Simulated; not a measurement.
# 1T-CdBr2 monolayer in a perpendicular field

Aim: how the 1T-CdBr2 monolayer screens a field along its normal, and what the field does to its bands. A positive field points along +c.

Calculated with an electronic-structure code; plane-wave DFT, PBE-D3(BJ), built-in PAW (set soft_1); PAW set soft_1.

### Step 1. The starting structure

The cell holds 3 atoms: 2 Br and 1 Cd. Cell: a = 4.070 Å, b = 4.070 Å, c = 35.369 Å, α = 90.0°, β = 90.0°, γ = 120.0°. Vacuum lies along c.

### Step 2. Relaxing the slab

The starting cell is a guess, so the in-plane lattice and the atoms are relaxed first, with the slab cut off from its images along the normal.

input.yaml reads:

```yaml
crystal:
  lattice:
    - [4.07, 0.0, 0.0]
    - [-2.035, 3.5247233934, 0.0]
    - [0.0, 0.0, 35.3689727222]
  atoms:
    - { symbol: Br, position: [0.6666666667, 0.3333333333, 0.4693379175] }
    - { symbol: Cd, position: [0.0, 0.0, 0.5] }
    - { symbol: Br, position: [0.3333333333, 0.6666666667, 0.5306620825] }
  periodic: [true, true, false]
kpoints:
  mp_grid: { grid: [12, 12, 1] }
hamiltonian:
  xc: pbe
  dispersion: d3bj
  pseudopotentials: { kind: paw, paw: { folder: soft_1 } }
scf:
  occupations: { method: fermi_dirac, width: 0.05 }
  convergence: { dr2_threshold: 1.0e-09 }
relax:
  f_tol: 0.004
  max_steps: 90
  cell: {}
output:
  write_potential: true
  write_density: true
  volumetric_format: npy
```

Started as:

```
> dft run input.yaml --threads 2 --pin off --max-ram 3072MiB --backend cpu --events-out ev --progress --plain --runs-dir out
```

Numbers of over 12 decimals in the logs are rounded to 6 here.

The log of the run:

```text
Warning: relax.cell: scf.convergence.dr2_threshold = 1e-9 eV is looser than the 2.02587861341e-10 eV advised for a relaxation that steers and ends on the stress (1e-10 eV for each atom of the cell: 3, times the square of relax.cell.stress_2d_tol = 0.05 N/m over 12.2 Å (the atoms' height at the walk's start and 5 Å past either face), 4.109e-2 GPa, over a crystal's default 0.05). What an SCF threshold leaves in a stress goes as its square root, and in the free energy as the threshold itself, and one threshold admits the most on a small cell: [figures from the program's tests cut] Set scf.convergence.dr2_threshold to 2.02587861341e-10 eV or tighter. [rest of the remark cut]
Engine: dft, aarch64-unknown-linux-gnu
Pseudopotentials: kind: paw
Pseudopotential: Br, paw, valence charge 7, recommended cutoff 420 eV (normal), soft_1/Br.paw
Pseudopotential: Cd, paw, valence charge 20, recommended cutoff 420 eV (normal), soft_1/Cd.paw
Functional definition: PBE
  parameter kappa = 0.804
  parameter beta = 0.066725
  exchange = pbe_x(kappa = kappa, mu = beta*pi^2/3)
  correlation = pbe_c(beta = beta)
Crystal: 3 atoms, lattice volume = 507.390 Å³
Basis set: ecut = 420 eV, 9875 PW (Γ), exchange–correlation on 60×60×480 points (8 copies of the dense FFT grid, shifted against one another)
Bands: 21, of which v1, the nominal top of the filled ones, is band 17 counted from 1 (16 counted from 0)
Symmetry: 12 space group operations
Space group: P-3m1 (ITA 164), of the structure as read, at distance tolerance 8.0e-5 Å
k-points: 19 of 144
Non-local potential: Br, projectors of the file, l = 0: 2, l = 1: 2, l = 2: 2
Non-local potential: Cd, projectors of the file, l = 0: 3, l = 1: 2, l = 2: 2, l = 3: 1
PAW form: soft (Blöchl's): semilocal exchange-correlation on the pseudo side does not see the compensation charge
PAW one-centre angular grid: Br, 110 points (default); XC on 64 Gauss nodes
PAW one-centre angular grid: Cd, 590 points (default); XC on 64 Gauss nodes
Initial density: superposition of atomic densities (neutral atoms: chi_scale 0, normalization atom)
Initial wavefunctions: pseudopotential atomic-orbital guess
Functional: x = pbe(κ = 0.804, μ = 0.219515), c = pbe(β = 0.066725)
SCF iter   1: F=—  HF=-13823.248844 eV  |F-HF|=—  |Δ(HF+E_count)|=         —  Δρ=1.15e-2  dr2=1.32e0  ethr=3.10e-3  ⟨swp⟩=14.5  Hψ=3318  notcnv=0
preconditioner: auto → Resta (q_TF=auto, 1.739 Å⁻¹)  ε∞=1.5  [insulator: Δε(μ)=3.700 eV  Ē_g=12.098 eV  σ=0.050 eV  W_gap=1.00  n_scr=18 (ndim 8)  ℏωp=8.4 eV  f_vac=0.827  D(μ)=0.00/eV (n_scr^D=0)  ε∞_Penn≈1.5  vacuum switching on, ρ_ref=1.1e-2 e/Å³]
SCF iter   2: F=—  HF=-13822.797874 eV  |F-HF|=—  |Δ(HF+E_count)|=   4.51e-1  Δρ=5.30e-3  dr2=8.39e-2  ethr=3.10e-3  ⟨swp⟩=3.8  Hψ=929  notcnv=0
SCF iter   3: F=—  HF=-13822.775852 eV  |F-HF|=—  |Δ(HF+E_count)|=   2.20e-2  Δρ=1.87e-3  dr2=1.56e-2  ethr=2.47e-4  ⟨swp⟩=3.5  Hψ=1183  notcnv=0
SCF iter   4: F=—  HF=-13822.774417 eV  |F-HF|=—  |Δ(HF+E_count)|=   1.44e-3  Δρ=6.09e-4  dr2=1.05e-3  ethr=4.58e-5  ⟨swp⟩=3.4  Hψ=963  notcnv=0
SCF iter   5: F=—  HF=-13822.774650 eV  |F-HF|=—  |Δ(HF+E_count)|=   2.33e-4  Δρ=7.89e-5  dr2=1.89e-5  ethr=3.08e-6  ⟨swp⟩=2.8  Hψ=777  notcnv=0
SCF iter   6: F=—  HF=-13822.774687 eV  |F-HF|=—  |Δ(HF+E_count)|=   3.76e-5  Δρ=8.87e-6  dr2=8.60e-7  ethr=5.55e-8  ⟨swp⟩=3.5  Hψ=938  notcnv=0
SCF iter   7: F=—  HF=-13822.774729 eV  |F-HF|=—  |Δ(HF+E_count)|=   4.15e-5  Δρ=3.59e-6  dr2=1.28e-7  ethr=2.53e-9  ⟨swp⟩=3.2  Hψ=835  notcnv=0
SCF iter   8: F=—  HF=-13822.774729 eV  |F-HF|=—  |Δ(HF+E_count)|=   5.49e-9  Δρ=8.20e-7  dr2=4.08e-9  ethr=3.78e-10  ⟨swp⟩=3.0  Hψ=749  notcnv=0
SCF iter   9: F=-13822.774729 eV  HF=-13822.774729 eV  |F-HF|=7.89e-10  |Δ(HF+E_count)|=   6.27e-9  Δρ=8.57e-8  dr2=2.92e-11  ethr=2.94e-12  ⟨swp⟩=12.6  Hψ=3388  notcnv=0
SCF 1 converged in 9 iterations: F = -13822.774729 eV  dr2 = 2.92e-11
  greatest PAW one-centre occupation: 1.000 electrons in one spin orbital (limit 2), on the Cd atom at site 1 (counted from 0), in its partial waves of l = 0
relax step   1: F+E_penalty+E_count = -13822.77472891 eV  Δ(F+E_penalty+E_count) = +0.000e0 eV  max|allowed force component| = 3.241e0 eV/Å  Δτ_max = 0.0000 Å  P = +9.257 N/m  Ω = 507.390 Å³  fix = [c, alpha, beta]  reactions: c +0.000 N/m  (9 SCF iters, accepted)
Crystal: 3 atoms, lattice volume = 514.322 Å³
Basis set: ecut = 420 eV, 9959 PW (Γ), exchange–correlation on 60×60×480 points (8 copies of the dense FFT grid, shifted against one another)
Initial density: handed on by an earlier stage of this run
Initial wavefunctions: those handed on with the density
iter 1 solved again at ethr=6.72e-5 eV; its pass at ethr=3.10e-3 eV (dr2=2.28e-2 eV) is discarded
SCF iter   1: F=—  HF=-13823.775820 eV  |F-HF|=—  |Δ(HF+E_count)|=         —  Δρ=2.13e-3  dr2=2.16e-2  ethr=6.72e-5  ⟨swp⟩=2.8  Hψ=3252  notcnv=0
preconditioner: auto → Resta (q_TF=auto, 1.735 Å⁻¹)  ε∞=1.5  [insulator: Δε(μ)=3.401 eV  Ē_g=12.069 eV  σ=0.050 eV  W_gap=1.00  n_scr=18 (ndim 8)  ℏωp=8.3 eV  f_vac=0.819  D(μ)=0.00/eV (n_scr^D=0)  ε∞_Penn≈1.5  vacuum switching on, ρ_ref=1.1e-2 e/Å³]
SCF iter   2: F=—  HF=-13823.771203 eV  |F-HF|=—  |Δ(HF+E_count)|=   4.62e-3  Δρ=1.02e-3  dr2=2.93e-3  ethr=6.34e-5  ⟨swp⟩=2.2  Hψ=610  notcnv=0
SCF iter   3: F=—  HF=-13823.771256 eV  |F-HF|=—  |Δ(HF+E_count)|=   5.32e-5  Δρ=2.92e-4  dr2=3.16e-4  ethr=8.62e-6  ⟨swp⟩=2.5  Hψ=642  notcnv=0
SCF iter   4: F=—  HF=-13823.771293 eV  |F-HF|=—  |Δ(HF+E_count)|=   3.72e-5  Δρ=9.84e-5  dr2=4.69e-5  ethr=9.29e-7  ⟨swp⟩=3.4  Hψ=868  notcnv=0
SCF iter   5: F=—  HF=-13823.771291 eV  |F-HF|=—  |Δ(HF+E_count)|=   2.41e-6  Δρ=2.38e-5  dr2=1.75e-6  ethr=1.38e-7  ⟨swp⟩=2.9  Hψ=733  notcnv=0
SCF iter   6: F=—  HF=-13823.771326 eV  |F-HF|=—  |Δ(HF+E_count)|=   3.55e-5  Δρ=3.69e-6  dr2=4.72e-8  ethr=5.16e-9  ⟨swp⟩=2.8  Hψ=759  notcnv=0
SCF iter   7: F=—  HF=-13823.771326 eV  |F-HF|=—  |Δ(HF+E_count)|=   7.00e-8  Δρ=5.50e-7  dr2=1.64e-9  ethr=1.39e-10  ⟨swp⟩=3.1  Hψ=826  notcnv=0
SCF iter   8: F=-13823.771326 eV  HF=-13823.771326 eV  |F-HF|=9.82e-11  |Δ(HF+E_count)|=   2.95e-9  Δρ=6.14e-8  dr2=1.43e-11  ethr=2.94e-12  ⟨swp⟩=11.2  Hψ=3051  notcnv=0
SCF 2 converged in 8 iterations: F = -13823.771326 eV  dr2 = 1.43e-11
relax step   2: F+E_penalty+E_count = -13823.77132632 eV  Δ(F+E_penalty+E_count) = -9.966e-1 eV  max|allowed force component| = 1.556e0 eV/Å  Δτ_max = 0.1950 Å  P = +3.186 N/m  Ω = 514.322 Å³  energy of the carried Pulay correction = -1.612e-4 eV  fix = [c, alpha, beta]  reactions: c +0.000 N/m  (8 SCF iters, accepted)
Crystal: 3 atoms, lattice volume = 507.511 Å³
[...]
SCF iter   3: F=—  HF=-13824.130240 eV  |F-HF|=—  |Δ(HF+E_count)|=   4.07e-4  Δρ=3.37e-4  dr2=7.00e-4  ethr=1.05e-5  ⟨swp⟩=3.1  Hψ=748  notcnv=0
SCF iter   4: F=—  HF=-13824.130181 eV  |F-HF|=—  |Δ(HF+E_count)|=   5.90e-5  Δρ=7.46e-5  dr2=2.34e-5  ethr=2.06e-6  ⟨swp⟩=3.2  Hψ=771  notcnv=0
SCF iter   5: F=—  HF=-13824.130185 eV  |F-HF|=—  |Δ(HF+E_count)|=   4.54e-6  Δρ=2.53e-5  dr2=2.16e-6  ethr=6.88e-8  ⟨swp⟩=3.0  Hψ=772  notcnv=0
SCF iter   6: F=—  HF=-13824.130225 eV  |F-HF|=—  |Δ(HF+E_count)|=   3.96e-5  Δρ=3.83e-6  dr2=4.59e-8  ethr=6.36e-9  ⟨swp⟩=3.5  Hψ=942  notcnv=0
SCF iter   7: F=—  HF=-13824.130225 eV  |F-HF|=—  |Δ(HF+E_count)|=   6.48e-8  Δρ=9.97e-7  dr2=4.05e-9  ethr=1.35e-10  ⟨swp⟩=2.8  Hψ=844  notcnv=0
SCF iter   8: F=-13824.130225 eV  HF=-13824.130225 eV  |F-HF|=3.18e-10  |Δ(HF+E_count)|=   6.67e-9  Δρ=1.25e-7  dr2=5.85e-11  ethr=2.94e-12  ⟨swp⟩=11.2  Hψ=2976  notcnv=0
SCF 3 converged in 8 iterations: F = -13824.130225 eV  dr2 = 5.85e-11
relax step   3: F+E_penalty+E_count = -13824.13022481 eV  Δ(F+E_penalty+E_count) = -3.589e-1 eV  max|allowed force component| = 4.024e-1 eV/Å  Δτ_max = 0.1966 Å  P = +0.267 N/m  Ω = 507.511 Å³  energy of the carried Pulay correction = -2.839e-6 eV  fix = [c, alpha, beta]  reactions: c +0.000 N/m  (8 SCF iters, accepted)
[...]
relax step   4: F+E_penalty+E_count = -13824.16840745 eV  Δ(F+E_penalty+E_count) = -3.818e-2 eV  max|allowed force component| = 1.904e-2 eV/Å  Δτ_max = 0.0901 Å  P = -0.277 N/m  Ω = 497.396 Å³  energy of the carried Pulay correction = +2.363e-4 eV  fix = [c, alpha, beta]  reactions: c -0.000 N/m  (8 SCF iters, accepted)
[...]
relax step   5: F+E_penalty+E_count = -13824.17033819 eV  Δ(F+E_penalty+E_count) = -1.931e-3 eV  max|allowed force component| = 2.248e-2 eV/Å  Δτ_max = 0.0164 Å  P = -0.211 N/m  Ω = 493.032 Å³  energy of the carried Pulay correction = +3.410e-4 eV  fix = [c, alpha, beta]  reactions: c -0.000 N/m  (7 SCF iters, accepted)
[...]
relax step   6: F+E_penalty+E_count = -13824.17108232 eV  Δ(F+E_penalty+E_count) = -7.441e-4 eV  max|allowed force component| = 1.213e-2 eV/Å  Δτ_max = 0.0004 Å  P = -0.004 N/m  Ω = 489.554 Å³  energy of the carried Pulay correction = +4.250e-4 eV  fix = [c, alpha, beta]  reactions: c -0.000 N/m  (6 SCF iters, accepted)
[...]
relax step   7: F+E_penalty+E_count = -13824.17114714 eV  Δ(F+E_penalty+E_count) = -6.481e-5 eV  max|allowed force component| = 1.346e-4 eV/Å  Δτ_max = 0.0035 Å  P = -0.005 N/m  Ω = 488.891 Å³  energy of the carried Pulay correction = +4.411e-4 eV  fix = [c, alpha, beta]  reactions: c -0.000 N/m  (6 SCF iters, accepted)
Basis set: ecut = 420 eV, 9623 PW (Γ), exchange–correlation on 54×54×480 points (8 copies of the dense FFT grid, shifted against one another)
Initial wavefunctions: pseudopotential atomic-orbital guess (no wavefunctions were taken with the density)
iter 1 solved again at ethr=1.61e-6 eV; its pass at ethr=3.10e-3 eV (dr2=5.47e-4 eV) is discarded
SCF iter   1: F=—  HF=-13824.170719 eV  |F-HF|=—  |Δ(HF+E_count)|=         —  Δρ=2.06e-5  dr2=3.41e-7  ethr=1.61e-6  ⟨swp⟩=4.4  Hψ=4918  notcnv=0
eigensolver tolerance schedule: the retry pair's looser diagonalisation over-reported the residual by 1603.83 of it (diagonalisation noise at 5.00 of the residual, at the tolerance the schedule requests for it); recorded, not acted on — ethr = c·dr2/N_el stays at c = 1.0e-1
preconditioner: auto → Resta (q_TF=auto, 1.750 Å⁻¹)  ε∞=1.5  [insulator: Δε(μ)=3.294 eV  Ē_g=11.780 eV  σ=0.050 eV  W_gap=1.00  n_scr=18 (ndim 8)  ℏωp=8.6 eV  f_vac=0.804  D(μ)=0.00/eV (n_scr^D=0)  ε∞_Penn≈1.5  vacuum switching on, ρ_ref=1.0e-2 e/Å³]
SCF iter   2: F=—  HF=-13824.170778 eV  |F-HF|=—  |Δ(HF+E_count)|=   5.94e-5  Δρ=9.42e-6  dr2=9.75e-8  ethr=1.00e-9  ⟨swp⟩=4.5  Hψ=1283  notcnv=0
SCF iter   3: F=—  HF=-13824.170778 eV  |F-HF|=—  |Δ(HF+E_count)|=   1.45e-7  Δρ=2.96e-6  dr2=1.14e-8  ethr=2.87e-10  ⟨swp⟩=2.7  Hψ=747  notcnv=0
SCF iter   4: F=—  HF=-13824.170778 eV  |F-HF|=—  |Δ(HF+E_count)|=   1.15e-8  Δρ=5.00e-7  dr2=1.36e-9  ethr=3.36e-11  ⟨swp⟩=2.8  Hψ=796  notcnv=0
SCF iter   5: F=-13824.170778 eV  HF=-13824.170778 eV  |F-HF|=9.39e-10  |Δ(HF+E_count)|=  1.82e-12  Δρ=1.80e-7  dr2=3.72e-11  ethr=2.94e-12  ⟨swp⟩=15.8  Hψ=3349  notcnv=0
SCF 8 converged in 5 iterations: F = -13824.170778 eV  dr2 = 3.72e-11
relax step   8: F+E_penalty+E_count = -13824.17077841 eV  Δ(F+E_penalty+E_count) = +3.687e-4 eV  max|allowed force component| = 1.917e-4 eV/Å  Δτ_max = 0.0000 Å  P = -0.008 N/m  Ω = 488.891 Å³  fix = [c, alpha, beta]  reactions: c -0.000 N/m  stress off target by 7.64e-3 N/m on what of the cell is left free  SCF on the basis re-selected at this cell (its energy is not comparable with the rows above)  (5 SCF iters)
basis re-selected at this cell: Δ(F+E_penalty+E_count) = +3.687e-4 eV, ΔP = -0.002 N/m vs the last step (what re-selecting the basis moved, of the pressure what is left beyond the Pulay correction that the steps carried, after the strain that the cell walked since its last selection, with what the two solves' SCF thresholds leave and, on support functions, any second-order correction that the steps lacked; it is no measure of the basis error at this ecutwfc). The dense FFT grid was sized anew with the basis: this SCF ran on 27×27×240 points, the steps before it on 30×30×240, so part of this shift can come from that change (see relax.cell in the input reference). [rest of the remark cut]
SCF converged after 5 iterations
Free energy (F): -13824.170778 eV
Harris-Foulkes:  -13824.170778 eV  (|F-HF|=9.39e-10)
Internal energy: -13824.170778 eV  (E = F + TS)
E sigma→0 (E₀):  -13824.170778 eV
Fermi energy:    -5.492273 eV
--- Per-component energies (eV) ---
  E_band       = -953.143308
  E_kinetic    = 702.617247
  E_local      = -61234.874736  (includes V_loc(G=0)·N_el)
  E_nonlocal   = 224.743925
  E_hartree    = 30168.218619
  E_xc         = -549.235342
  E_vxc        = -412.327674  (∫ρ·V_xc dr)
  E_paw        = -8728.035696  (= ΣΔE_a)
  E_vpaw       = -569.739484  (= ΣTr[D̂ρ^β])
  E_aug_tail   = 0.000339  (compensation charges beyond the density's cutoff)
  E_ewald      = 25593.009148
  E_disp       = -0.614283  (pairwise vdW)
  E_smearing   = -0.000000  (= −TS)
  E_closure    = -0.000000  (closes the sum)
  Σ components = -13824.170778   (vs F -13824.170778, Δ=0.00e0)
--- Forces (eV/Å), atoms counted from 1 ---
  atom   1  Br    -0.00000000    -0.00000000    -0.00019166
  atom   2  Cd    -0.00000000     0.00000000     0.00000000
  atom   3  Br    -0.00000000     0.00000000     0.00019166
  max |Σ_I F_I| component: 3.70e-17 eV/Å
--- 2D stress c σ (N/m, compression-positive) ---
       -0.007636       0.000000      -0.000000
       -0.000000      -0.007636       0.000000
       -0.000000       0.000000      -0.000000
  P = ½ c Tr σ = -0.0076 N/m
--- Band table (eV; the first three rows and the last of 19) ---
  k-point 0: bands = [... 13 lower, -7.6037, -7.6037, -7.2064, -7.2064, -3.9124, -1.8212 (-1.8212°), -0.3266, -0.2450]
  k-point 1: bands = [... 13 lower, -7.8207, -7.6721, -7.3885, -7.2134, -3.6985, -1.5474 (-1.5474°), -0.2534, -0.2374]
  k-point 2: bands = [... 13 lower, -7.8863, -7.8486, -7.7709, -7.2366, -3.2683, -1.0272 (-1.0272°), -0.2690, -0.0333]
  k-point 18: bands = [... 13 lower, -9.3201, -9.0243, -7.6488, -7.6488, -2.8427, 0.2168, 0.2168, 1.9077]
  ° read free of the cell's end (the report's vacuum.weakly_bound_levels)
--- Relaxed structure (7 steps of the walk, 7 accepted, 1 SCFs on fresh bases) ---
  F+E_penalty+E_count = -13824.17077841 eV   max|allowed force component| = 1.917e-4 eV/Å   (the final SCF, on the basis selected at the relaxed cell)
  cell:  # Å, volume = 488.8909 Å³
    - [3.995116, 0.0, 0]
    - [-1.997558, 3.459872, 0]
    - [0, 0, 35.3689727222]
  atoms:
    - { symbol: Br, position: [0.666667, 0.333333, 0.455145] }
    - { symbol: Cd, position: [0, 0, 0.5] }
    - { symbol: Br, position: [0.333333, 0.666667, 0.544855] }
```

Wall time 42 s (2 threads of Arm Neoverse V1, shared host); peak memory 0.71 GiB; 84 s of CPU time.

Step by step:

```tsv
step	energy less that of the first step (eV)	largest force component (eV/Å)	volume (Å³)
1	0.0000	3.2411	507.39
2	-0.9966	1.5559	514.32
3	-1.3555	0.4024	507.51
4	-1.3937	0.0190	497.40
5	-1.3956	0.0225	493.03
6	-1.3964	0.0121	489.55
7	-1.3964	0.0001	488.89
8*	-1.3960	0.0002	488.89
```

Relaxation steps marked * repeat the geometry before them on a plane-wave basis chosen anew for their cell, so energy and pressure can jump there.

The run keeps the 12 symmetry operations that it works with, so distortions that break them were not tested.

```tsv
cell as run	before	after	change
a (Å)	4.070	3.995	-1.8 %
b (Å)	4.070	3.995	-1.8 %
```

The atoms that moved most (Å, along periodic axes as changes of fractional coordinates times the final cell, across vacuum about the mean position):

```tsv
atom	dx	dy	dz	length
Br1	0.000	0.000	-0.502	0.502
Br3	0.000	0.000	0.502	0.502
```

Final coordinates:

```xyz
3
Lattice="3.9951 0.0000 0.0000 -1.9976 3.4599 0.0000 0.0000 0.0000 35.3690" Properties=species:S:1:pos:R:3
Br    1.9976    1.1533   16.0980
Cd    0.0000    0.0000   17.6845
Br    0.0000    2.3066   19.2710
```

Numbers from this step:

```
gap on the k-mesh : 3.294 eV
```

The lattice constant a goes from 4.070 to 3.995 Å.

(Continued in part 2 of 2.)

[Logs are printed without paths, hosts, clocks, repeated set-up lines and the standing remarks that a program may print on its own settings, such as how far it seeks lower states.]

[Hosts, paths, dates, database ids (printed as entryN), source tags and the programs' standing remarks are cut or masked in the printed files.]

[Maps of the electrostatic potential energy from the program leave out the sawtooth potential of an applied field or a dipole correction, so their vacuum need not be flat; planar profiles and work functions include it.]
